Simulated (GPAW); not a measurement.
Two runs on RbBr (honeycomb monolayer).

The cell holds 2 atoms: 1 Rb and 1 Br. Its edges and angles: a = 5.698 Å, b = 5.698 Å, c = 11.400 Å, α = 90.0°, β = 90.0°, γ = 120.0°. Vacuum lies along c.

```xyz
2
Lattice="5.6984 0.0000 0.0000 -2.8492 4.9349 0.0000 0.0000 0.0000 11.4000" Properties=species:S:1:pos:R:3
Rb    0.0000    3.2899    5.6993
Br    2.8492    1.6450    5.7007
```

The structure was relaxed with PBE. The runs that relaxed it are not among those shown.

The first (GPAW, one-shot HSE06 on PBE, PAW, 6×6×1 mesh, static) moved the gap on the mesh from 4.18 eV to 5.26 eV.

Question: What gap does the second give (GPAW, one-shot Hartree-Fock on PBE, PAW, 6×6×1 mesh, static)?

10.62 eV, that is +5.37 eV from the first. Without screening, exchange opens the gap far too much.

Wall times in the study that this comes from, which may hold more runs than are used here (GPAW, RbBr, 2 atoms, k-mesh 6×6×1, cutoff 450 eV), all on 8 MPI ranks of Intel Xeon Platinum 8259CL at 2.50GHz (Skylake/Cascade Lake), shared host:

| run | level | wall time |
| --- | --- | --- |
| SCF | PBE | 7.4 s |
| hybrid levels | HSE06 on PBE | 5.1 s |
| hybrid levels | Hartree-Fock on PBE | 5.4 s |

Each time is that of one step. Some steps read the files of earlier runs, which need not all be listed here.

[Paths, hosts, dates, memory and timing lines, banners, echoed tables and standing remarks are left out of the program output.]

[Logs are printed without paths, hosts, clocks, repeated set-up lines and the standing remarks that a program may print on its own settings, such as how far it seeks lower states.]

[Runs of the session that timed out or met a known fault of the program may be left out.]

[Hosts, paths, dates, database ids (printed as entryN), source tags and the programs' standing remarks are cut or masked in the printed files.]
